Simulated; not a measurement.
# AlB2/SiC/TaN: current against voltage, part 2 of 5

Wanted: I(V) for AlB2/SiC/TaN. The lower electrode is AlB2 AlB2(0001), the upper one TaN rock salt(111); the barrier is SiC wurtzite(0001) (whole bilayers). In the first transport cell, after relaxation, the nearest pair of electrode and barrier is B–Si at 2.89 Å, along the normal, too long for a bond, at the lower face and Ta–C at 2.68 Å, along the normal, at the upper one. A gap without bonds adds to the barrier. All share a net of side 3.09 Å, which strains the lower electrode by +2.7 %, the upper one by -1.1 % and the barrier by +0.0 %, against typed lattice constants near PBE's. The first steps treat the bulk electrodes alone.

PBE DFT, plane waves, PAW files (the session's first sound run).

So far: Set-up; The strained electrode.

## 3. Relaxation

System of this step: AlB2/SiC/TaN. The cell holds 18 atoms: 2 Al, 4 B, 4 C, 4 Si, 2 Ta and 2 N. Cell: a = 3.090 Å, b = 3.090 Å, c = 36.251 Å, α = 90.0°, β = 90.0°, γ = 120.0°. Vacuum lies along c.

Tunnelling depends exponentially on distance, so the interfaces are relaxed first. A short slab in vacuum serves: only the barrier and the layers next to it are taken over, and later cells can add or drop layers in the barrier's middle. The dipole correction removes the field that unlike faces would set up across the vacuum.

Input file input.yaml:

```yaml
crystal:
  lattice:
    - [3.09, 0.0, 0.0]
    - [-1.545, 2.6760184977, 0.0]
    - [0.0, 0.0, 36.2506415324]
  atoms:
    - { symbol: Al, position: [0.0, 0.0, 0.2206857496] }
    - { symbol: B, position: [0.33333333, 0.66666667, 0.2650846431] }
    - { symbol: B, position: [0.66666667, 0.33333333, 0.2650846431] }
    - { symbol: Al, position: [0.0, 0.0, 0.3094835366] }
    - { symbol: B, position: [0.33333333, 0.66666667, 0.35388243] }
    - { symbol: B, position: [0.66666667, 0.33333333, 0.35388243] }
    - { symbol: C, position: [0.0, 0.0, 0.3842267206] }
    - { symbol: Si, position: [0.33333333, 0.66666667, 0.4014294507] }
    - { symbol: C, position: [0.33333333, 0.66666667, 0.4541565175] }
    - { symbol: Si, position: [0.0, 0.0, 0.4713592476] }
    - { symbol: C, position: [0.0, 0.0, 0.5240863144] }
    - { symbol: Si, position: [0.33333333, 0.66666667, 0.5412890445] }
    - { symbol: C, position: [0.33333333, 0.66666667, 0.5940161113] }
    - { symbol: Si, position: [0.0, 0.0, 0.6112188414] }
    - { symbol: Ta, position: [0.33333333, 0.66666667, 0.6728832587] }
    - { symbol: "N", position: [0.66666667, 0.33333333, 0.708360256] }
    - { symbol: Ta, position: [0.0, 0.0, 0.7438372532] }
    - { symbol: "N", position: [0.33333333, 0.66666667, 0.7793142504] }
kpoints:
  mp_grid: { grid: [8, 8, 1] }
scf:
  occupations: { method: fermi_dirac, width: 0.1 }
  max_iter: 150
hamiltonian:
  xc: pbe
efield:
  axis: 3
  dipole_correction: true
relax:
  f_tol: 0.04
  max_steps: 60
output:
  forces: true
```

Launch:

```bash
> dft run input.yaml --threads 4 --pin off --max-ram 16384MiB --backend cpu --events-out ev --progress --plain --runs-dir out
```

Numbers of over 12 decimals in the logs are rounded to 6 here.

The log of the run:

```text
[...]
Crystal: 18 atoms, lattice volume = 299.753 Å³
Basis set: ecut = 420 eV, 5821 PW (Γ), exchange–correlation on 48×48×486 points (8 copies of the dense FFT grid, shifted against one another)
Bands: 61, of which v1, the nominal top of the filled ones, is band 43 counted from 1 (42 counted from 0)
Symmetry: 6 space group operations
[...]
k-points: 10 of 64 (time reversal used)
[...]
SCF iter   1: F=—  HF=-25873.757800 eV  |F-HF|=—  |Δ(HF+E_count)|=         —  Δρ=1.24e-2  dr2=4.63e1  ethr=1.77e-3  p=-0.143 e·Å  D=-8.65e-2 V/Å  ΔV_dip=3.14 eV  dr2_dipole=3.70e1  V_vac-E_F(+/−)=6.84/3.71 eV  ⟨swp⟩=10.7  Hψ=3851  notcnv=0  defer=22
efield: sawtooth ramp at fractional position 0.9500 (placed from the atoms, in the widest stretch of the axis that holds none; the zero of the levels goes with the place), width 0.1000; the density the first Hamiltonian is built on has a dipole p = -0.143 e·Å; the dipole correction subtracts the counter field D = -8.65e-2 V/Å, which shifts the + side's vacuum level by +3.14 eV against the − side's; the planar-averaged density in the ramp window peaks in size at 7.6e-5 e/Å³
[...]
SCF iter   2: F=—  HF=-25873.912602 eV  |F-HF|=—  |Δ(HF+E_count)|=   1.55e-1  Δρ=2.09e-2  dr2=9.10e1  ethr=1.77e-3  p=-0.137 e·Å  D=-8.27e-2 V/Å  ΔV_dip=3.00 eV  dr2_dipole=4.12e1  V_vac-E_F(+/−)=7.61/4.61 eV  ⟨swp⟩=4.5  Hψ=1152  notcnv=0  defer=25
[...]
SCF iter   8: F=-25873.179235 eV  HF=-25873.179247 eV  |F-HF|=1.19e-5  |Δ(HF+E_count)|=   8.74e-6  Δρ=3.88e-5  dr2=9.77e-6  ethr=4.65e-8  p=-0.120 e·Å  D=-7.22e-2 V/Å  ΔV_dip=2.62 eV  dr2_dipole=4.36e-6  V_vac-E_F(+/−)=7.29/4.67 eV  ⟨swp⟩=4.2  Hψ=2541  notcnv=0
SCF 1 converged in 8 iterations: F = -25873.179235 eV  dr2 = 9.77e-6
[...]
relax step   1: F+E_penalty+E_count = -25873.17923516 eV  Δ(F+E_penalty+E_count) = +0.000e0 eV  max|allowed force component| = 9.217e0 eV/Å  Δτ_max = 0.0000 Å  (8 SCF iters, dr2 threshold 4.00e-5 eV, accepted)
[...]
SCF iter   1: F=—  HF=-25876.012800 eV  |F-HF|=—  |Δ(HF+E_count)|=         —  Δρ=1.72e-2  dr2=3.56e0  ethr=3.10e-3  p=-0.120 e·Å  D=-7.22e-2 V/Å  ΔV_dip=2.62 eV  dr2_dipole=3.03e-2  V_vac-E_F(+/−)=7.09/4.47 eV  ⟨swp⟩=5.8  Hψ=1852  notcnv=0  defer=39
efield: sawtooth ramp at fractional position 0.9500 (handed on by an earlier solve), width 0.1000; the density the first Hamiltonian is built on has a dipole p = -0.120 e·Å; the dipole correction subtracts the counter field D = -7.22e-2 V/Å, which shifts the + side's vacuum level by +2.62 eV against the − side's; the planar-averaged density in the ramp window peaks in size at 7.1e-6 e/Å³
[...]
SCF iter   2: F=—  HF=-25875.802451 eV  |F-HF|=—  |Δ(HF+E_count)|=   2.10e-1  Δρ=1.26e-2  dr2=6.18e-1  ethr=3.10e-3  p=-0.015 e·Å  D=-9.21e-3 V/Å  ΔV_dip=0.33 eV  dr2_dipole=2.59e-2  V_vac-E_F(+/−)=4.90/4.57 eV  ⟨swp⟩=4.0  Hψ=1301  notcnv=0  defer=45
[...]
SCF iter   7: F=-25875.655888 eV  HF=-25875.655910 eV  |F-HF|=2.25e-5  |Δ(HF+E_count)|=   1.67e-6  Δρ=6.54e-5  dr2=2.91e-5  ethr=1.09e-7  p=-0.047 e·Å  D=-2.87e-2 V/Å  ΔV_dip=1.04 eV  dr2_dipole=7.08e-7  V_vac-E_F(+/−)=5.64/4.60 eV  ⟨swp⟩=4.9  Hψ=1930  notcnv=0
SCF 2 converged in 7 iterations: F = -25875.655888 eV  dr2 = 2.91e-5
[...]
relax step   2: F+E_penalty+E_count = -25875.65588793 eV  Δ(F+E_penalty+E_count) = -2.477e0 eV  max|allowed force component| = 5.941e0 eV/Å  Δτ_max = 0.1947 Å  (7 SCF iters, dr2 threshold 1.00e-4 eV, accepted)
SCF iter   1: F=—  HF=-25878.063194 eV  |F-HF|=—  |Δ(HF+E_count)|=         —  Δρ=1.68e-2  dr2=2.92e0  ethr=3.10e-3  p=-0.047 e·Å  D=-2.87e-2 V/Å  ΔV_dip=1.04 eV  dr2_dipole=7.94e-2  V_vac-E_F(+/−)=5.60/4.56 eV  ⟨swp⟩=5.9  Hψ=2276  notcnv=0  defer=19
[...]
SCF iter   6: F=-25877.657009 eV  HF=-25877.657026 eV  |F-HF|=1.68e-5  |Δ(HF+E_count)|=   6.05e-5  Δρ=6.33e-5  dr2=2.59e-5  ethr=1.16e-7  p=-0.026 e·Å  D=-1.60e-2 V/Å  ΔV_dip=0.58 eV  dr2_dipole=1.82e-7  V_vac-E_F(+/−)=5.17/4.59 eV  ⟨swp⟩=4.0  Hψ=2716  notcnv=0
SCF 3 converged in 6 iterations: F = -25877.657009 eV  dr2 = 2.59e-5
relax step   3: F+E_penalty+E_count = -25877.65700904 eV  Δ(F+E_penalty+E_count) = -2.001e0 eV  max|allowed force component| = 2.406e0 eV/Å  Δτ_max = 0.1949 Å  (6 SCF iters, dr2 threshold 1.00e-4 eV, accepted)
[... from here on, the SCF cycles and remarks between the steps are left out ...]
relax step   4: F+E_penalty+E_count = -25878.55923212 eV  Δ(F+E_penalty+E_count) = -9.022e-1 eV  max|allowed force component| = 8.977e-1 eV/Å  Δτ_max = 0.1948 Å  (6 SCF iters, dr2 threshold 1.00e-4 eV, accepted)
relax step   5: F+E_penalty+E_count = -25878.91607036 eV  Δ(F+E_penalty+E_count) = -3.568e-1 eV  max|allowed force component| = 6.930e-1 eV/Å  Δτ_max = 0.2000 Å  (6 SCF iters, dr2 threshold 1.00e-4 eV, accepted)
relax step   6: F+E_penalty+E_count = -25879.15343372 eV  Δ(F+E_penalty+E_count) = -2.374e-1 eV  max|allowed force component| = 3.375e-1 eV/Å  Δτ_max = 0.2000 Å  (6 SCF iters, dr2 threshold 6.69e-5 eV, accepted)
relax step   7: F+E_penalty+E_count = -25879.20698979 eV  Δ(F+E_penalty+E_count) = -5.356e-2 eV  max|allowed force component| = 1.878e-1 eV/Å  Δτ_max = 0.1172 Å  (6 SCF iters, dr2 threshold 2.70e-5 eV, accepted)
relax step   8: F+E_penalty+E_count = -25879.14257796 eV  Δ(F+E_penalty+E_count) = +6.441e-2 eV  max|allowed force component| = 1.039e0 eV/Å  Δτ_max = 0.2000 Å  (7 SCF iters, dr2 threshold 8.36e-6 eV, rejected (line search))
relax step   9: F+E_penalty+E_count = -25879.22196660 eV  Δ(F+E_penalty+E_count) = -1.498e-2 eV  max|allowed force component| = 7.768e-2 eV/Å  Δτ_max = 0.0953 Å  (8 SCF iters, accepted)
relax step  10: F+E_penalty+E_count = -25879.20714094 eV  Δ(F+E_penalty+E_count) = +1.483e-2 eV  max|allowed force component| = 8.550e-1 eV/Å  Δτ_max = 0.0472 Å  (7 SCF iters, rejected (line search))
SCF iter   1: F=—  HF=-25879.230122 eV  |F-HF|=—  |Δ(HF+E_count)|=         —  Δρ=2.24e-3  dr2=5.17e-2  ethr=3.41e-4  p=-0.027 e·Å  D=-1.60e-2 V/Å  ΔV_dip=0.58 eV  dr2_dipole=6.22e-2  V_vac-E_F(+/−)=5.04/4.46 eV  ⟨swp⟩=2.6  Hψ=1281  notcnv=0  defer=38
[...]
SCF iter   7: F=-25879.224570 eV  HF=-25879.224570 eV  |F-HF|=1.02e-8  |Δ(HF+E_count)|=   1.68e-7  Δρ=1.61e-6  dr2=1.24e-8  ethr=1.16e-10  p=-0.038 e·Å  D=-2.30e-2 V/Å  ΔV_dip=0.83 eV  dr2_dipole=3.23e-9  V_vac-E_F(+/−)=5.28/4.45 eV  ⟨swp⟩=5.0  Hψ=2123  notcnv=0
SCF 11 converged in 7 iterations: F = -25879.224570 eV  dr2 = 1.24e-8
relax step  11: F+E_penalty+E_count = -25879.22457027 eV  Δ(F+E_penalty+E_count) = -2.604e-3 eV  max|allowed force component| = 1.205e-2 eV/Å  Δτ_max = 0.0236 Å  (7 SCF iters, accepted)
SCF converged after 7 iterations
Free energy (F): -25879.224570 eV
[...]
Internal energy: -25879.099043 eV  (E = F + TS)
E sigma→0 (E₀):  -25879.161807 eV
Entropy (-TS):   -0.125527 eV (-6.974 meV/atom)
Fermi energy:    5.943186 eV
Dipole field:    D = -0.023026 V/Å  (p = -0.038144 e·Å, saw-weighted, corrected)
Work function:   Φ+ = 5.2814 eV   Φ− = 4.4466 eV
Levels:          The Fermi level and band energies are counted from a zero that moves with the ramp; work functions are not
[...]
--- Forces (eV/Å), atoms counted from 1 ---
  atom   1  Al     0.00000000     0.00000000    -0.00582784
  atom   2  B     -0.00000000    -0.00000000    -0.00333615
  atom   3  B      0.00000000     0.00000000    -0.00623882
  atom   4  Al    -0.00000000     0.00000000    -0.01102824
  atom   5  B      0.00000000    -0.00000000     0.01195165
  atom   6  B      0.00000000     0.00000000     0.00398137
  atom   7  C      0.00000000    -0.00000000    -0.00976914
  atom   8  Si     0.00000000     0.00000000    -0.00150005
  atom   9  C      0.00000000     0.00000000     0.00035286
  atom  10  Si     0.00000000    -0.00000000     0.00206485
  atom  11  C      0.00000000    -0.00000000     0.00897714
  atom  12  Si     0.00000000     0.00000000    -0.00564688
  atom  13  C     -0.00000000     0.00000000     0.00693412
  atom  14  Si     0.00000000    -0.00000000    -0.00041746
  atom  15  Ta     0.00000000    -0.00000000    -0.00306599
  atom  16  N      0.00000000     0.00000000     0.01205774
  atom  17  Ta     0.00000000    -0.00000000     0.00209815
  atom  18  N      0.00000000    -0.00000000    -0.00151627
  max |Σ_I F_I| component: 7.10e-5 eV/Å
--- Relaxed structure (11 steps of the walk, 9 accepted, 0 SCFs on fresh bases) ---
  F+E_penalty+E_count = -25879.22457027 eV   max|allowed force component| = 1.205e-2 eV/Å
  atoms:
    - { symbol: Al, position: [-3.578682021075148e-17, 2.055968579438854e-18, 0.198258] }
    - { symbol: B, position: [0.333333, 0.666667, 0.245253] }
    - { symbol: B, position: [0.666667, 0.333333, 0.245298] }
    - { symbol: Al, position: [-2.7110394593953014e-17, 2.0559685794387134e-18, 0.292825] }
    - { symbol: B, position: [0.333333, 0.666667, 0.332280] }
    - { symbol: B, position: [0.666667, 0.333333, 0.332514] }
    - { symbol: C, position: [2.3953141499605572e-17, 2.055968579438858e-18, 0.401520] }
    - { symbol: Si, position: [0.333333, 0.666667, 0.411900] }
    - { symbol: C, position: [0.333333, 0.666667, 0.467195] }
    - { symbol: Si, position: [1.4422756298831422e-17, 2.0559685794388448e-18, 0.482316] }
    - { symbol: C, position: [1.653273964174967e-17, 2.055968579438839e-18, 0.536446] }
    - { symbol: Si, position: [0.333333, 0.666667, 0.552195] }
    - { symbol: C, position: [0.333333, 0.666667, 0.606177] }
    - { symbol: Si, position: [1.528083935765426e-17, 2.0559685794388047e-18, 0.622746] }
    - { symbol: Ta, position: [0.333333, 0.666667, 0.679981] }
    - { symbol: N, position: [0.666667, 0.333333, 0.715391] }
    - { symbol: Ta, position: [1.2191327096732682e-17, 2.0559685794382493e-18, 0.753310] }
    - { symbol: N, position: [0.333333, 0.666667, 0.778676] }
```

It took 55 s on 4 threads of Arm Neoverse V1, shared host; peak memory 0.82 GiB; 3.5 min of CPU time.

Relaxation path:

```csv
step,energy less that of the first step (eV),largest force component (eV/Å)
1,0.0000,9.2174
2,-2.4767,5.9412
3,-4.4778,2.4059
4,-5.3800,0.8977
5,-5.7368,0.6930
6,-5.9742,0.3375
7,-6.0278,0.1878
8,-5.9633,1.0395
9,-6.0427,0.0777
10,-6.0279,0.8550
11,-6.0453,0.0121
```

Relaxation steps 8, 10 were tried and not accepted.

Forces are held to the 6 operations that the run works with; a distortion that breaks them can't arise in this run.

The atoms that moved most (Å):

```csv
atom,dx,dy,dz,length
Al1,0.000,0.000,-0.813,0.813
B5,0.000,0.000,-0.783,0.783
B6,0.000,0.000,-0.775,0.775
B2,0.000,0.000,-0.719,0.719
B3,0.000,0.000,-0.717,0.717
C7,0.000,0.000,0.627,0.627
Al4,0.000,0.000,-0.604,0.604
C9,0.000,0.000,0.473,0.473
```

Numbers from this step:

```yaml
free_energy: -25879.2246 eV
fermi_energy: 5.943 eV
work_function_upper_face: 5.281 eV
work_function_lower_face: 4.447 eV
dipole_moment: -0.03814 e·Å
dipole_field: -0.02303 V/Å
```

The largest force component on a free atom ends at 0.012 eV/Å. The work functions of the outer faces are 4.45 and 5.28 eV.

(Part 2 of 5 ends here.)

[Logs are printed without paths, hosts, clocks, repeated set-up lines and the standing remarks that a program may print on its own settings, such as how far it seeks lower states.]

[Hosts, paths, dates, database ids (printed as entryN), source tags and the programs' standing remarks are cut or masked in the printed files.]
